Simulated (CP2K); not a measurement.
**Near-edge X-ray absorption of ammonium tetrahydrate by TDDFT**

Wanted: line positions and strengths at the N K edge of ammonium tetrahydrate.

Program: CP2K 2026.2. Level of theory: linear-response TDDFT with core-valence separation, all-electron GAPW. Results are calculated unless marked as measured.

## (1) Set-up

Bond lengths: N1–H6 1.034 Å, N1–H7 1.034 Å, N1–H8 1.034 Å, N1–H9 1.034 Å, O2–H10 0.979 Å, O2–H11 0.979 Å, O3–H12 0.979 Å, O3–H13 0.979 Å, O4–H14 0.979 Å, O4–H15 0.979 Å, O5–H16 0.979 Å, O5–H17 0.979 Å. Angles: H6–N1–H7 109.5°, H6–N1–H8 109.5°, H6–N1–H9 109.4°, H7–N1–H8 109.4°, H7–N1–H9 109.5°, H8–N1–H9 109.5°, H10–O2–H11 100.2°, H12–O3–H13 100.2°, H14–O4–H15 100.2°, H16–O5–H17 100.2°.

## (2) Geometry

The start structure is a rough guess, built from the bonding pattern.

run.inp

```
&GLOBAL
  PROJECT mol
  RUN_TYPE GEO_OPT
  PRINT_LEVEL LOW
  PREFERRED_DIAG_LIBRARY SCALAPACK
&END GLOBAL
&MOTION
  &GEO_OPT
    OPTIMIZER BFGS
    MAX_ITER 160
    MAX_FORCE 1.0E-3
    RMS_FORCE 6.0E-4
    MAX_DR 2.0E-2
    RMS_DR 1.0E-2
  &END GEO_OPT
&END MOTION
&FORCE_EVAL
  &DFT
    BASIS_SET_FILE_NAME BASIS_MOLOPT_UZH
    POTENTIAL_FILE_NAME POTENTIAL_UZH
    CHARGE 1
    &MGRID
      CUTOFF 320
      REL_CUTOFF 40
    &END MGRID
    &POISSON
      PERIODIC NONE
      PSOLVER WAVELET
    &END POISSON
    &SCF
      EPS_SCF 1.0E-6
      MAX_SCF 60
    &END SCF
    &XC
      &XC_FUNCTIONAL PBE
      &END XC_FUNCTIONAL
    &END XC
  &END DFT
  &SUBSYS
    &CELL
      ABC 13 13 13
      PERIODIC NONE
    &END CELL
    &TOPOLOGY
      &CENTER_COORDINATES
      &END CENTER_COORDINATES
    &END TOPOLOGY
    &COORD
      N    -0.000000   -0.000000   -0.000000
      O    -1.915900   -1.682200    0.659900
      O     0.746600    1.368000    2.123000
      O     2.050800   -1.354700   -0.946100
      O    -0.881400    1.668800   -1.836800
      H    -0.754900   -0.658500    0.257600
      H    -0.344400    0.653700   -0.723900
      H     0.291600    0.534900    0.835900
      H     0.807700   -0.530000   -0.369700
      H    -2.875700   -1.641800    0.470900
      H    -1.870800   -2.527400    1.151800
      H     0.557600    1.205300    3.069800
      H     1.279900    2.186200    2.190100
      H     2.076000   -2.093900   -1.587400
      H     3.004800   -1.266200   -0.744800
      H    -1.485300    2.435000   -1.754700
      H    -0.686500    1.702900   -2.795700
    &END COORD
    &KIND N
      BASIS_SET TZV2P-MOLOPT-PBE-GTH-q5
      POTENTIAL GTH-PBE-q5
    &END KIND
    &KIND O
      BASIS_SET TZV2P-MOLOPT-PBE-GTH-q6
      POTENTIAL GTH-PBE-q6
    &END KIND
    &KIND H
      BASIS_SET TZV2P-MOLOPT-PBE-GTH-q1
      POTENTIAL GTH-PBE-q1
    &END KIND
  &END SUBSYS
&END FORCE_EVAL
```

Command:

```sh
> OMP_NUM_THREADS=2 cp2k.psmp -i run.inp -o run.out
```

Numbers of over 12 decimals in the logs are rounded to 6 here.

The program printed:

```text
 [... set-up and first SCF ...]
    13 DIIS/Diag.  0.66E-06    2.1     0.00000030       -81.0504504888 -2.26E-12
  *** SCF run converged in    13 steps ***
  Electronic density on regular grids:        -39.9999999526        0.0000000474
  Core density on regular grids:               40.9999999984       -0.0000000016
  Total charge density on r-space grids:        1.0000000458
  Total charge density g-space grids:           1.0000000458
  Overlap energy of the core charge distribution:               3.18039e-07
[...]
Total charge density on r-space grids:        1.0000001185
  Total charge density g-space grids:           1.0000001185
  Overlap energy of the core charge distribution:               3.03594e-07
  Self energy of the core charge distribution:               -207.889818
  Core Hamiltonian energy:                                     60.885140
  Hartree energy:                                              86.618700
  Exchange-correlation energy:                                -20.677549
  Total energy:                                               -81.063527
 ENERGY| Total FORCE_EVAL ( QS ) energy [hartree]            -81.063527
```

Run time: 5.8 min. Hardware: 2 threads of Arm Neoverse V1, shared host; peak memory 1.2 GiB; 9.1 min of CPU time.

The optimisation converged. Bond lengths (Å): N–H 1.043 to 1.044, O–H 0.972.

## (3) N K edge, PBEh(45%), aug-cc-pVDZ

These atoms are excited: N1 (bonded to 4 H, gives 4 H bonds).

run.inp

```
&GLOBAL
  PROJECT mol
  RUN_TYPE ENERGY
  PRINT_LEVEL LOW
  PREFERRED_DIAG_LIBRARY SCALAPACK
&END GLOBAL
&FORCE_EVAL
  &DFT
    BASIS_SET_FILE_NAME EMSL_BASIS_SETS
    POTENTIAL_FILE_NAME POTENTIAL
    AUTO_BASIS RI_XAS MEDIUM
    CHARGE 1
    &MGRID
      CUTOFF 300
      REL_CUTOFF 50
      NGRIDS 5
    &END MGRID
    &QS
      METHOD GAPW
    &END QS
    &POISSON
      PERIODIC NONE
      PSOLVER WAVELET
    &END POISSON
    &SCF
      SCF_GUESS ATOMIC
      EPS_SCF 1.0E-07
      MAX_SCF 60
    &END SCF
    &XC
      &XC_FUNCTIONAL
        &HYB_GGA_XC_PBEH
          _BETA 0.45
        &END HYB_GGA_XC_PBEH
      &END XC_FUNCTIONAL
      &HF
        FRACTION 0.45
        &MEMORY
          MAX_MEMORY 4800
        &END MEMORY
      &END HF
    &END XC
    &XAS_TDP
      &DONOR_STATES
        DEFINE_EXCITED BY_INDEX
        ATOM_LIST 1
        STATE_TYPES 1s
        N_SEARCH 5
        LOCALIZE
      &END DONOR_STATES
      TAMM_DANCOFF T
      N_EXCITED 24
      GRID N 150 200
      &KERNEL
        RI_REGION 3
        &XC_FUNCTIONAL
          &HYB_GGA_XC_PBEH
            _BETA 0.45
          &END HYB_GGA_XC_PBEH
        &END XC_FUNCTIONAL
        &EXACT_EXCHANGE
          FRACTION 0.45
        &END EXACT_EXCHANGE
      &END KERNEL
    &END XAS_TDP
    &LOCALIZE
    &END LOCALIZE
  &END DFT
  &SUBSYS
    &CELL
      ABC 15 15 15
      PERIODIC NONE
    &END CELL
    &TOPOLOGY
      &CENTER_COORDINATES
      &END CENTER_COORDINATES
    &END TOPOLOGY
    &COORD
      N    -0.010041    0.009646   -0.019220
      O    -2.085164   -1.775887    0.754913
      O     0.806332    1.384334    2.292427
      O     2.249193   -1.416319   -0.960955
      O    -0.962113    1.795331   -2.003026
      H    -0.768567   -0.663120    0.229747
      H    -0.351840    0.669615   -0.750686
      H     0.266151    0.539937    0.837134
      H     0.819605   -0.515083   -0.374928
      H    -3.016404   -1.747812    0.478063
      H    -1.972317   -2.644425    1.178081
      H     0.567879    1.225234    3.222312
      H     1.309111    2.215848    2.296426
      H     2.221602   -2.142245   -1.606667
      H     3.190246   -1.302291   -0.745351
      H    -1.546058    2.563144   -1.884200
      H    -0.717614    1.804093   -2.944070
    &END COORD
    &KIND N
      BASIS_SET aug-cc-pVDZ
      POTENTIAL ALL
    &END KIND
    &KIND O
      BASIS_SET aug-cc-pVDZ
      POTENTIAL ALL
    &END KIND
    &KIND H
      BASIS_SET aug-cc-pVDZ
      POTENTIAL ALL
    &END KIND
  &END SUBSYS
&END FORCE_EVAL
```

The program printed:

```text
[banner, memory and clock lines left out]
 [... set-up lines ...]
 [... banner ...]
 TOTAL NUMBERS AND MAXIMUM NUMBERS
  Total number of            - Atomic kinds:                                   3
                             - Atoms:                                         17
                             - Shell sets:                                   100
                             - Shells:                                       105
                             - Primitive Cartesian functions:                169
                             - Cartesian basis functions:                    233
                             - Spherical basis functions:                    223
  Maximum angular momentum of the orbital basis functions:                     2
 SCF PARAMETERS         Density guess:                                    ATOMIC
                        max_scf:                                              60
                        max_scf_history:                                       0
                        max_diis:                                              4
                        eps_scf:                                        1.00E-07
                        eps_scf_history:                                0.00E+00
                        eps_diis:                                       1.00E-01
                        eps_eigval:                                     1.00E-05
                        level_shift [a.u.]:                             0.000000
                        Mixing method:                           DIRECT_P_MIXING
                        No outer SCF
 Extrapolation method: initial_guess
 Number of electrons:                                                         50
 Number of occupied orbitals:                                                 25
 Number of molecular orbitals:                                                25
 Number of orbital functions:                                                223
 Number of independent orbital functions:                                    223
 SCF WAVEFUNCTION OPTIMIZATION
  Step     Update method      Time    Convergence         Total energy    Change
     1 P_Mix/Diag. 0.40E+00   23.2     0.43420205      -358.1625115485 -3.58E+02
     2 P_Mix/Diag. 0.40E+00    6.3     0.25546516      -359.7331437267 -1.57E+00
     3 P_Mix/Diag. 0.40E+00    6.2     0.15600565      -360.7380540092 -1.00E+00
     4 P_Mix/Diag. 0.40E+00    6.0     0.09605728      -361.3782697656 -6.40E-01
     5 DIIS/Diag.  0.58E-02    6.1     0.06177947      -361.7765475346 -3.98E-01
     6 DIIS/Diag.  0.25E-02    6.1     0.00208006      -362.3949474722 -6.18E-01
     7 DIIS/Diag.  0.43E-02    6.0     0.00120272      -362.3949442014  3.27E-06
     8 DIIS/Diag.  0.91E-03    5.9     0.00041754      -362.3949601155 -1.59E-05
     9 DIIS/Diag.  0.23E-03    5.7     0.00013381      -362.3949609266 -8.11E-07
    10 DIIS/Diag.  0.96E-04    5.6     0.00003086      -362.3949610623 -1.36E-07
    11 DIIS/Diag.  0.13E-04    5.7     0.00000348      -362.3949610662 -3.92E-09
    12 DIIS/Diag.  0.25E-05    5.7     0.00000112      -362.3949610663 -1.69E-10
    13 DIIS/Diag.  0.20E-05    5.6     0.00000064      -362.3949610664 -3.52E-12
    14 DIIS/Diag.  0.21E-06    5.6     0.00000006      -362.3949610664 -4.21E-12
  *** SCF run converged in    14 steps ***
  Electronic density on regular grids:        -40.5920355435        9.4079644565
  Core density on regular grids:               51.0000000000       -0.0000000000
  Hard and soft densities (Lebedev):         -198.3606537043     -188.9526877794
  Total Rho_soft + Rho1_hard - Rho1_soft      -50.0000014684
  Total charge density (r-space):               0.9999985316
  Total Rho_soft + Rho0_soft (g-space):         0.9999984113
  Overlap energy of the core charge distribution:               5.59848e-07
  Self energy of the core charge distribution:               -356.365745
  Core Hamiltonian energy:                                    -27.249906
  Hartree energy:                                             106.931046
  Exchange-correlation energy:                                -12.388099
  Hartree-Fock Exchange energy:                               -19.567813
  GAPW| Exc from hard and soft atomic rho1:                   -13.132362
  GAPW| local Eh = 1 center integrals:                        -40.622082
  Total energy:                                              -362.394961
  !===========================================================================!
  !                              XAS TDP                                      !
  !    Starting TDDFPT driven X-rays absorption spectroscopy calculations     !
  !===========================================================================!
  # Create and initialize the XAS_TDP environment
 LOCALIZE| The spread relative to a set of orbitals is computed
 LOCALIZE| Orbitals to be localized: Those with index between          1 and        5
 LOCALIZE| Spread defined by the Berry phase operator
 LOCALIZE| Optimal unitary transformation generated by Jacobi algorithm
  XAS_TDP| Reference calculation: Restricted Closed-Shell Kohn-Sham
  XAS_TDP| Tamm-Dancoff Approximation (TDA): On
  XAS_TDP| Transition Dipole Representation: VELOCITY
  XAS_TDP| EPS_PGF_XAS: 1.0E-05 (= EPS_PGF_ORB)
  XAS_TDP| EPS_FILTER: 1.0E-10
  XAS_TDP| Radial Grid(s) Info: Kind,  na,  nr
                                   N, 150, 200
  XAS_TDP| RI Region's Radius:  3.00 Ang
  XAS_TDP| XC Kernel Functional(s) used for the kernel:
 [... set-up lines ...]
  XAS_TDP| Exact Exchange Kernel: Yes
  EXACT_EXCHANGE| Scale: 0.450
  EXACT_EXCHANGE| Potential : Coulomb
  EXACT_EXCHANGE| EPS_SCREENING: 1.0E-08
  XAS_TDP| Overlap matrix occupation:  1.00
  # Localizing core orbitals for better identification
    Spread Functional     sum_in -w_i ln(|z_in|^2)    sum_in w_i(1-|z_in|^2)
                          sum_in w_i(1-|z_in|^2)/n
    Initial Spread (Berry) :                 0.2851050951        0.2849700318
                                             0.0569940064
    Localization by iterative Jacobi rotation
    Localization  for spin   1 converged in      2 iterations
    Spread Functional     sum_in -w_i ln(|z_in|^2)    sum_in w_i(1-|z_in|^2)
                          sum_in w_i(1-|z_in|^2)/n
    Total Spread (Berry) :                   0.2848606334        0.2847257845
                                             0.0569451569
  # Diagonalize localized MOs wrt the KS matrix in the subspace of each excited
    atom for better donor state identification.
  # Assign the relevant subset of the    5  lowest energy MOs to excited atoms
                    Associated    Associated        Distance to   MO spread (Ang^2)
  Spin  MO index    atom index     atom kind    MO center (Ang)   -w_i ln(|z_ij|^2)
     1         5             1             N          6.483E-07           1.986E-02
  # Integrating the xc kernel on the atomic grids ...
      Excited atom, natoms in RI_REGION:
                 1                    9
  # Computing the RI 3-center Coulomb integrals ...
  # Computing the RI 3-center Exchange integrals for batch    1(/   1) of 1 atoms of kind: N
  # Start of calculations for donor state of type 1s for atom   1 of kind N
    The following localized MO(s) have been associated with the donor state(s)
    based on the overlap with the components of a minimal STO basis:
                                             Spin   MO index     overlap(sum)
                                                1          5          0.99544
    The next best overlap for spin 1 is 0.00000 for MO with index    1
    Mulliken population analysis retricted to the associated MO(s) yields:
                                                  Spin  MO index     charge
                                                     1         5      0.996
    Calculations done:
    First singlet XAS excitation energy (eV):                399.998009
  !===========================================================================!
  !     End of TDDFPT driven X-rays absorption spectroscopy calculations      !
  !===========================================================================!
 ENERGY| Total FORCE_EVAL ( QS ) energy [hartree]           -362.394961
```

Elapsed: 1.8 min, on 2 threads; peak memory 2.7 GiB.

223 basis functions. The leading line of an atom is its first one with 35 % of the strongest within 2.5 eV of its lowest line over the strength cut. The first lines with a strength over 0.0015, states within 0.01 eV together:

| atom | energy (eV) | states | strength, one atom |
| --- | --- | --- | --- |
| N1 (bonded to 4 H, gives 4 H bonds) | 401.11 | 1 | 0.0125 |
|  | 401.14 | 2 | 0.0246 |
|  | 403.33 | 1 | 0.0264 |
|  | 403.36 | 1 | 0.0271 |
|  | 403.41 | 1 | 0.0268 |
|  | 403.49 | 1 | 0.0023 |
|  | 403.50 | 1 | 0.0035 |

On this uncorrected scale the thresholds (GW2X ionisation energy less its shift, from the run below) lie at N1 405.8 eV; lines above them are discretised continuum.

Broadened with Gaussians of full width 0.5 eV, alike atoms added (oscillator strength per eV; rows of zeros left out):

| E (eV) | sum |
| --- | --- |
| 400.50 | 0.001 |
| 400.75 | 0.014 |
| 401.00 | 0.057 |
| 401.25 | 0.059 |
| 401.50 | 0.016 |
| 401.75 | 0.001 |
| 402.00 | 0.002 |
| 402.25 | 0.006 |
| 402.50 | 0.005 |
| 402.75 | 0.004 |
| 403.00 | 0.036 |
| 403.25 | 0.134 |
| 403.50 | 0.134 |
| 403.75 | 0.037 |
| 404.00 | 0.005 |
| 404.25 | 0.001 |
| 404.50 | 0.001 |
| 404.75 | 0.010 |
| 405.00 | 0.025 |
| 405.25 | 0.026 |
| 405.50 | 0.028 |

## (4) GW2X correction, N K edge

Changed: GW2X switched on. The orbitals of the earlier run with this functional and basis are copied in, so most of the SCF is skipped.

Edit run.inp of step 3 so:

```diff
@@ -25,3 +25,3 @@
     &SCF
-      SCF_GUESS ATOMIC
+      SCF_GUESS RESTART
       EPS_SCF 1.0E-07
@@ -64,2 +64,4 @@
       &END KERNEL
+      &GW2X
+      &END GW2X
     &END XAS_TDP
```

The program printed:

```text
 [... SCF ...]
 Total energy:                                              -362.394961
 [...]
  # Start of calculations for donor state of type 1s for atom   1 of kind N
    The following localized MO(s) have been associated with the donor state(s)
    based on the overlap with the components of a minimal STO basis:
                                             Spin   MO index     overlap(sum)
                                                1          5          0.99544
    The next best overlap for spin 1 is 0.00000 for MO with index    1
    Mulliken population analysis retricted to the associated MO(s) yields:
                                                  Spin  MO index     charge
                                                     1         5      0.996
    - GW2X correction for donor MO with spin  1 and MO index    5:
                             iteration                convergence (eV)
                                     1                       14.440325
                                     2                        1.938087
                                     3                        0.016426
                                     4                        0.000001
      Final GW2X shift for this donor MO (eV):   6.373333
    Calculations done:
    First singlet XAS excitation energy (eV):                406.371346
    Ionization potentials for XPS (GW2X):                    412.152383
  !===========================================================================!
  !     End of TDDFPT driven X-rays absorption spectroscopy calculations      !
  !===========================================================================!
 ENERGY| Total FORCE_EVAL ( QS ) energy [hartree]           -360.790715
```

Wall time 34 s (2 threads); peak memory 2.7 GiB; 60 s of CPU time.

The closing ENERGY line (-360.791 Ha) differs from the SCF total energy (-362.395 Ha); it is printed after the GW2X step and isn't used here.

Against PBEh(45%) in aug-cc-pVDZ, the leading line moves by +6.38 eV, to 407.49 eV.

| atom | GW2X shift (eV) | core ionisation energy (eV) | leading line (eV) | term value (eV) |
| --- | --- | --- | --- | --- |
| N1 | 6.37 | 412.15 | 407.49 | 4.66 |

(Continued in part 2 of 2.)

[Banner, clock and machine lines of the logs are left out without a mark of their own.]

[Logs are printed without paths, hosts, clocks, repeated set-up lines and the standing remarks that a program may print on its own settings, such as how far it seeks lower states.]

[Hosts, paths, dates, database ids (printed as entryN), source tags and the programs' standing remarks are cut or masked in the printed files.]
